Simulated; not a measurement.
# Simulated STM of Ni(110) with every third atom of each close-packed row removed, part 2 of 3

Aim: Tersoff-Hamann images and vacuum spectra of Ni(110) with every third atom of each close-packed row removed.

Plane-wave DFT, PBE-D3(BJ), built-in PAW (the session's first sound run).

So far, work function, upper face (eV): step 2 (relaxing the slab) 4.46; step 3 (images and spectra) 4.46.

### Step 4. Another functional: hamiltonian.xc = "rpbe"

This step: plane-wave DFT, RPBE, built-in PAW; Tersoff-Hamann images, but for the change named below.

The geometry is kept and the functional is RPBE; other changes against the main runs: but for the change named below files and no dispersion term, which doesn't act on the electrons.

Contents of input.yaml:

```yaml
crystal:
  lattice:
    - [3.52, 0.0, 0.0]
    - [0.0, 7.4670476093, 0.0]
    - [0.0, 0.0, 21.9780317396]
  atoms:
    - { symbol: Ni, position: [0.0, 1.7e-09, 0.3867498282], spin: 0.7 }
    - { symbol: Ni, position: [0.0, 0.3333333317, 0.3867498282], spin: 0.7 }
    - { symbol: Ni, position: [0.0, 0.6666666667, 0.3867498282], spin: 0.7 }
    - { symbol: Ni, position: [0.5, 0.1666666667, 0.4433749141], spin: 0.7 }
    - { symbol: Ni, position: [0.5, 0.5000000017, 0.4433749141], spin: 0.7 }
    - { symbol: Ni, position: [0.5, 0.8333333317, 0.4433749141], spin: 0.7 }
    - { symbol: Ni, position: [0.0, -0.0016370614, 0.4974990542], spin: 0.7 }
    - { symbol: Ni, position: [0.0, 0.3349703948, 0.4974990542], spin: 0.7 }
    - { symbol: Ni, position: [0.0, 0.6666666667, 0.5005356756], spin: 0.7 }
    - { symbol: Ni, position: [0.5, 0.1666666667, 0.5561528876], spin: 0.7 }
    - { symbol: Ni, position: [0.5, 0.5015453676, 0.5552853696], spin: 0.7 }
    - { symbol: Ni, position: [0.5, 0.8317879657, 0.5552853696], spin: 0.7 }
    - { symbol: Ni, position: [0.0, 0.0024470241, 0.6048822674], spin: 0.7 }
    - { symbol: Ni, position: [0.0, 0.3308863092, 0.6048822674], spin: 0.7 }
magnetization:
  spin_polarized: true
kpoints:
  mp_grid: { grid: [18, 8, 1] }
hamiltonian:
  xc: rpbe
scf:
  occupations: { method: fermi_dirac, width: 0.05 }
  convergence: { dr2_threshold: 1.0e-09 }
  n_extra_bands: 28
efield:
  axis: 3
  dipole_correction: true
  ramp_position: 0.97
  ramp_width: 0.06
output:
  band_densities: [{ e_range: [-1.0, 0] }, { e_range: [0, 1.0] }]
  write_potential: true
  write_density: true
  volumetric_format: npy
```

The run is started by

```sh
> dft run input.yaml --threads 4 --pin off --max-ram 12288MiB --backend cpu --events-out ev --progress --plain --runs-dir out
```

Run time: 13 min. Hardware: 4 threads of Arm Neoverse V2, shared host; peak memory 8.4 GiB.

This step gave:

| Property | Result |
| --- | --- |
| energy at zero smearing | -81819.0435 eV |
| total moment | 10.12 μB |
| work function, upper face | 4.290 eV |
| dipole along the normal | 4.03e-4 e·Å |
| decay constant at -1 V | 1.143 Å⁻¹ |
| decay constant at +1 V | 1.060 Å⁻¹ |

Tip height over the top atom over a1 and a2. Constant current at the density 2.279e-04 e/Å^3, sample bias -1 V.

Ten even steps from '_' (2.45 Å) to '@' (3.24 Å):
```
%%%%%%%%%%%%%%######################%%%%%%%%%%%%
%%%%%%%%##########**************##########%%%%%%
########**********++++++++++++++**********######
******++++++++++++==============++++++++++++****
==============----------------------============
----::::::::::::::::..........::::::::::::::::--
..............______________________............
________________________________________________
________________________________________________
................................................
--------------::::::::::::::::::::::------------
++++++++==========--------------==========++++++
************++++++++++======++++++++++**********
############************++************##########
%%%%%%%%%%##########**********##########%%%%%%%%
@@@@@@%%%%%%%%%%##################%%%%%%%%%%@@@@
@@@@@@@@@@%%%%%%%%%%##########%%%%%%%%%%@@@@@@@@
@@@@@@@@@@@@%%%%%%%%%%######%%%%%%%%%%@@@@@@@@@@
@@@@@@@@@@@@@@%%%%%%%%######%%%%%%%%@@@@@@@@@@@@
@@@@@@@@@@@@@@%%%%%%%%######%%%%%%%%@@@@@@@@@@@@
@@@@@@@@@@@@@@%%%%%%%%######%%%%%%%%@@@@@@@@@@@@
@@@@@@@@@@@@@@%%%%%%%%######%%%%%%%%@@@@@@@@@@@@
@@@@@@@@@@@@@@%%%%%%%%######%%%%%%%%@@@@@@@@@@@@
@@@@@@@@@@@@%%%%%%%%##########%%%%%%%%@@@@@@@@@@
@@@@@@@@@@%%%%%%%%##############%%%%%%%%@@@@@@@@
```
Columns: a1 from 0 to 0.958; rows upwards: a2 from 0 to 0.96.

Tip height over the top atom over a1 and a2. Constant current at the density 2.409e-04 e/Å^3, sample bias -1 V, tip polarisation 0.4 along the up spin.

Values in Å, 12 rows by 16 columns, each cell a mean:
```
3.14 3.13 3.11 3.09 3.06 3.03 3.00 2.99 2.98 2.99 3.02 3.04 3.08 3.10 3.12 3.13
2.97 2.96 2.95 2.93 2.90 2.87 2.84 2.83 2.82 2.83 2.85 2.88 2.91 2.93 2.96 2.97
2.71 2.71 2.69 2.67 2.65 2.63 2.61 2.59 2.59 2.60 2.61 2.63 2.66 2.68 2.70 2.71
2.48 2.48 2.47 2.46 2.44 2.43 2.42 2.41 2.41 2.41 2.42 2.43 2.45 2.46 2.47 2.48
2.57 2.57 2.55 2.54 2.52 2.50 2.49 2.48 2.48 2.48 2.49 2.51 2.53 2.54 2.56 2.57
2.85 2.84 2.82 2.80 2.78 2.75 2.73 2.71 2.71 2.71 2.74 2.76 2.79 2.81 2.83 2.84
3.06 3.06 3.04 3.02 2.99 2.96 2.93 2.91 2.91 2.92 2.94 2.97 3.00 3.02 3.05 3.06
3.18 3.18 3.16 3.14 3.11 3.08 3.05 3.03 3.03 3.04 3.06 3.09 3.12 3.15 3.17 3.18
3.24 3.23 3.21 3.19 3.16 3.13 3.10 3.08 3.08 3.09 3.11 3.14 3.17 3.20 3.22 3.23
3.25 3.24 3.22 3.20 3.17 3.14 3.11 3.09 3.08 3.09 3.12 3.15 3.18 3.21 3.23 3.24
3.25 3.24 3.22 3.20 3.17 3.14 3.11 3.09 3.08 3.09 3.12 3.15 3.18 3.21 3.23 3.24
3.22 3.21 3.20 3.18 3.14 3.12 3.09 3.07 3.06 3.07 3.10 3.12 3.16 3.18 3.21 3.22
```
Columns: a1 from 0 to 0.958; rows upwards: a2 from 0 to 0.96.

Tip height over the top atom over a1 and a2. Constant current at the density 3.125e-04 e/Å^3, sample bias +1 V.

Ten even steps from '_' (2.47 Å) to '@' (3.22 Å):
```
@@@@@@@@@@%%%%%%%%##############%%%%%%%%@@@@@@@@
%%%%%%%%%%%%##########******##########%%%%%%%%%%
############**************************##########
**********++++++++++==========++++++++++********
==============----------------------============
----::::::::::::::::::......::::::::::::::::::--
..............______________________............
________________________________________________
________________________________________________
................................................
--------------::::::::::::::::::::::------------
++++++++++============------============++++++++
**************++++++++++++++++++++++************
%%%%############******************############%%
%%%%%%%%%%%%%%######################%%%%%%%%%%%%
@@@@@@@@@@%%%%%%%%%%##########%%%%%%%%%%@@@@@@@@
@@@@@@@@@@@@@@%%%%%%%%%%##%%%%%%%%%%@@@@@@@@@@@@
@@@@@@@@@@@@@@%%%%%%%%%%%%%%%%%%%%%%@@@@@@@@@@@@
@@@@@@@@@@@@@@%%%%%%%%%%%%%%%%%%%%%%@@@@@@@@@@@@
@@@@@@@@@@@@@@%%%%%%%%%%##%%%%%%%%%%@@@@@@@@@@@@
@@@@@@@@@@@@@@%%%%%%%%######%%%%%%%%@@@@@@@@@@@@
@@@@@@@@@@@@@@%%%%%%%%%%##%%%%%%%%%%@@@@@@@@@@@@
@@@@@@@@@@@@@@%%%%%%%%%%%%%%%%%%%%%%@@@@@@@@@@@@
@@@@@@@@@@@@@@%%%%%%%%%%%%%%%%%%%%%%@@@@@@@@@@@@
@@@@@@@@@@@@%%%%%%%%%%######%%%%%%%%%%@@@@@@@@@@
```
Columns: a1 from 0 to 0.958; rows upwards: a2 from 0 to 0.96.

Tip height over the top atom over a1 and a2. Constant current at the density 2.660e-04 e/Å^3, sample bias +1 V, tip polarisation 0.4 along the up spin.

Ten even steps from '0' (2.53 Å) to '9' (3.20 Å):
```
999998888777777788889999
888888777777777777788888
777777766666666666777777
666665555554445555556666
444444433333333333444444
222222222222122222222222
111111000000000000011111
000000000000000000000000
000000000000000000000000
111111111111111111111111
333333322222222222333333
555554444443334444445555
666666655555555555666666
888777776666666667777788
998888887777777778888889
999999888877777888899999
999999988888888888999999
999999988888888888999999
999999988887778888999999
999999888877777888899999
999999888877777888899999
999999888887778888899999
999999988888788888999999
999999988888888888999999
999999988887778888999999
```
Columns: a1 from 0 to 0.958; rows upwards: a2 from 0 to 0.96.

The work function comes to 4.29 eV, -0.17 eV from the first level.

### Step 5. Another functional: hamiltonian.xc = "r2scan"

This step: plane-wave DFT, r2SCAN, built-in PAW; Tersoff-Hamann images, but for the change named below.

The geometry is kept and the functional is r2SCAN; other changes against the main runs: but for the change named below files, cutoff 420 → 500 and no dispersion term, which doesn't act on the electrons.

Edit input.yaml of step 4 so:

```diff
@@ -25,3 +25,3 @@
 hamiltonian:
-  xc: rpbe
+  xc: r2scan
 scf:
```

It took 49 min on 4 threads; peak memory 11 GiB; 3.2 h of CPU time.

This step gave:

```
energy at zero smearing        : -81825.0611 eV
total moment                   : 11.42 μB
work function, upper face      : 4.431 eV
work function, lower face      : 4.203 eV
dipole along the normal        : -0.03314 e·Å
decay constant at -1 V         : 1.189 Å⁻¹
decay constant at +1 V         : 1.115 Å⁻¹
step between the vacuum levels : 0.2281 eV
```

Tip height over the top atom over a1 and a2. Constant current at the density 2.076e-04 e/Å^3, sample bias -1 V.

Ten even steps from '0' (2.58 Å) to '9' (3.19 Å), each cell a mean:
```
998888888777777777788888889
888877777766666666777777888
666666666555555555566666666
555444444444444444444444455
333333222222222222222233333
111111111110000001111111111
000000000000000000000000000
000000000000000000000000000
111111111111111111111111111
333333322222222222222333333
555544444444444444444444555
776666666655555555666666667
888877777776666667777777888
999888888777777777788888899
999999988888888888888999999
999999998888888888889999999
999999999888888888899999999
999999999888888888899999999
999999999888888888899999999
999999999888888888899999999
999999998888888888889999999
999999988888888888888999999
```
Columns: a1 from 0 to 0.963; rows upwards: a2 from 0 to 0.967.

Tip height over the top atom over a1 and a2. Constant current at the density 2.075e-04 e/Å^3, sample bias -1 V, tip polarisation 0.4 along the up spin.

Values in Å, 12 rows by 16 columns, each cell a mean:
```
3.11 3.10 3.09 3.08 3.06 3.04 3.02 3.01 3.01 3.01 3.03 3.05 3.07 3.08 3.10 3.11
2.97 2.96 2.95 2.94 2.92 2.90 2.89 2.88 2.88 2.88 2.89 2.91 2.93 2.94 2.96 2.97
2.75 2.74 2.74 2.72 2.71 2.70 2.69 2.69 2.68 2.69 2.70 2.71 2.72 2.73 2.74 2.74
2.58 2.58 2.57 2.57 2.56 2.56 2.55 2.55 2.55 2.55 2.55 2.56 2.56 2.57 2.57 2.58
2.63 2.63 2.62 2.62 2.61 2.60 2.60 2.59 2.59 2.59 2.60 2.60 2.61 2.62 2.63 2.63
2.84 2.83 2.82 2.81 2.80 2.78 2.77 2.76 2.76 2.77 2.78 2.79 2.80 2.82 2.83 2.83
3.04 3.03 3.02 3.00 2.99 2.97 2.95 2.94 2.94 2.95 2.96 2.97 2.99 3.01 3.03 3.03
3.15 3.14 3.13 3.11 3.09 3.08 3.06 3.05 3.04 3.05 3.06 3.08 3.10 3.12 3.14 3.14
3.20 3.19 3.18 3.16 3.14 3.12 3.11 3.09 3.09 3.10 3.11 3.13 3.15 3.17 3.19 3.19
3.21 3.20 3.19 3.17 3.15 3.13 3.11 3.10 3.10 3.11 3.12 3.14 3.16 3.18 3.19 3.20
3.20 3.20 3.19 3.17 3.15 3.13 3.11 3.10 3.10 3.10 3.12 3.14 3.16 3.18 3.19 3.20
3.18 3.18 3.17 3.15 3.13 3.11 3.09 3.08 3.08 3.09 3.10 3.12 3.14 3.16 3.17 3.18
```
Columns: a1 from 0 to 0.963; rows upwards: a2 from 0 to 0.967.

Tip height over the top atom over a1 and a2. Constant current at the density 2.227e-04 e/Å^3, sample bias +1 V.

Values in Å, 12 rows by 16 columns, each cell a mean:
```
3.10 3.10 3.10 3.09 3.07 3.06 3.05 3.05 3.04 3.05 3.06 3.07 3.08 3.09 3.10 3.10
2.95 2.95 2.94 2.94 2.93 2.92 2.91 2.91 2.90 2.91 2.91 2.92 2.93 2.94 2.94 2.95
2.70 2.70 2.70 2.70 2.70 2.69 2.69 2.69 2.69 2.69 2.69 2.69 2.70 2.70 2.70 2.70
2.52 2.52 2.52 2.53 2.53 2.53 2.53 2.53 2.53 2.53 2.53 2.53 2.53 2.52 2.52 2.52
2.58 2.58 2.58 2.58 2.58 2.58 2.58 2.58 2.58 2.58 2.58 2.58 2.58 2.58 2.58 2.58
2.80 2.80 2.80 2.79 2.79 2.78 2.78 2.77 2.77 2.78 2.78 2.79 2.79 2.80 2.80 2.80
3.02 3.02 3.02 3.01 3.00 2.99 2.98 2.97 2.97 2.97 2.98 2.99 3.00 3.01 3.02 3.02
3.14 3.14 3.13 3.12 3.11 3.10 3.09 3.08 3.08 3.08 3.09 3.10 3.12 3.13 3.14 3.14
3.19 3.18 3.18 3.16 3.15 3.14 3.13 3.12 3.12 3.12 3.13 3.14 3.16 3.17 3.18 3.18
3.19 3.18 3.18 3.16 3.15 3.14 3.12 3.12 3.11 3.12 3.13 3.14 3.16 3.17 3.18 3.18
3.19 3.18 3.18 3.17 3.15 3.14 3.13 3.12 3.12 3.12 3.13 3.14 3.16 3.17 3.18 3.19
3.18 3.17 3.17 3.16 3.14 3.13 3.12 3.11 3.11 3.11 3.12 3.14 3.15 3.16 3.17 3.18
```
Columns: a1 from 0 to 0.963; rows upwards: a2 from 0 to 0.967.

Tip height over the top atom over a1 and a2. Constant current at the density 1.949e-04 e/Å^3, sample bias +1 V, tip polarisation 0.4 along the up spin.

Values in Å, 12 rows by 16 columns, each cell a mean:
```
3.10 3.10 3.09 3.08 3.07 3.06 3.05 3.04 3.04 3.05 3.05 3.06 3.08 3.09 3.09 3.10
2.95 2.95 2.94 2.94 2.93 2.92 2.92 2.91 2.91 2.91 2.92 2.92 2.93 2.94 2.95 2.95
2.72 2.72 2.72 2.71 2.71 2.71 2.71 2.71 2.71 2.71 2.71 2.71 2.71 2.72 2.72 2.72
2.55 2.55 2.55 2.55 2.56 2.56 2.56 2.56 2.56 2.56 2.56 2.56 2.56 2.55 2.55 2.55
2.60 2.60 2.60 2.60 2.61 2.61 2.61 2.61 2.61 2.61 2.61 2.61 2.60 2.60 2.60 2.60
2.81 2.81 2.81 2.80 2.80 2.79 2.79 2.79 2.79 2.79 2.79 2.80 2.80 2.81 2.81 2.81
3.02 3.02 3.01 3.01 3.00 2.99 2.98 2.98 2.97 2.98 2.98 2.99 3.00 3.01 3.02 3.02
3.14 3.13 3.13 3.12 3.11 3.10 3.09 3.08 3.08 3.08 3.09 3.10 3.11 3.12 3.13 3.13
3.18 3.18 3.17 3.16 3.15 3.14 3.12 3.12 3.12 3.12 3.13 3.14 3.15 3.17 3.17 3.18
3.18 3.18 3.17 3.16 3.15 3.14 3.12 3.12 3.12 3.12 3.13 3.14 3.15 3.17 3.18 3.18
3.18 3.18 3.17 3.16 3.15 3.14 3.13 3.12 3.12 3.12 3.13 3.14 3.16 3.17 3.18 3.18
3.17 3.17 3.16 3.15 3.14 3.13 3.12 3.11 3.11 3.11 3.12 3.13 3.14 3.16 3.16 3.17
```
Columns: a1 from 0 to 0.963; rows upwards: a2 from 0 to 0.967.

Site moment by atom:

```csv
atom,site moment (μB)
Ni1,0.96
Ni2,0.96
Ni3,0.99
Ni4,0.77
Ni5,0.78
Ni6,0.78
Ni7,0.82
Ni8,0.82
Ni9,0.81
Ni10,0.78
Ni11,0.85
Ni12,0.85
Ni13,1.04
Ni14,1.04
```

The work function comes to 4.43 eV, -0.03 eV from the first level.

### Step 6. A changed input

This step: plane-wave DFT, PBE-D3(BJ), built-in PAW; Tersoff-Hamann images.

A run with a changed input: it repeats the earlier run that gave the images with kpoints.mp_grid.grid from [18, 8, 1] to [4, 2, 1]; its output block differs too.

Edit input.yaml of step 5 so:

```diff
@@ -23,5 +23,6 @@
 kpoints:
-  mp_grid: { grid: [18, 8, 1] }
+  mp_grid: { grid: [4, 2, 1] }
 hamiltonian:
-  xc: r2scan
+  xc: pbe
+  dispersion: d3bj
 scf:
```

Run time: 72 s. Hardware: 4 threads; peak memory 2.3 GiB.

```csv
quantity,this run,earlier run,difference
"work function, upper face (eV)",4.453,4.463,-0.010
dipole along the normal (e·Å),0.004469,0.002433,0.0020
total moment (μB),9.594,10.06,-0.47
decay constant at -1 V (Å⁻¹),1.173,1.173,8.9e-4
"corrugation at -1 V, setpoint from 3 Å (Å)",0.7689,0.7844,-0.016
"corrugation at -1 V, setpoint from 3 Å, polarised tip (Å)",0.8305,0.8528,-0.022
decay constant at +1 V (Å⁻¹),1.093,1.091,0.0015
"corrugation at +1 V, setpoint from 3 Å (Å)",0.7321,0.7354,-0.0033
```

What moves beyond 0.01 in its unit (for the dipole 0.5 % and 5e-5 e·Å, for corrugations under 0.1 Å a tenth of their size): dipole along the normal (+0.00204 e·Å), total moment (-0.465 μB), corrugation at -1 V, setpoint from 3 Å, polarised tip (-0.0222 Å), corrugation at -1 V, setpoint from 3 Å (-0.0155 Å) and work function, upper face (-0.0101 eV).

The change shows in the results, which are not taken further.

[end of part 2 of 3]

[Logs are printed without paths, hosts, clocks, repeated set-up lines and the standing remarks that a program may print on its own settings, such as how far it seeks lower states.]

[Hosts, paths, dates, database ids (printed as entryN), source tags and the programs' standing remarks are cut or masked in the printed files.]
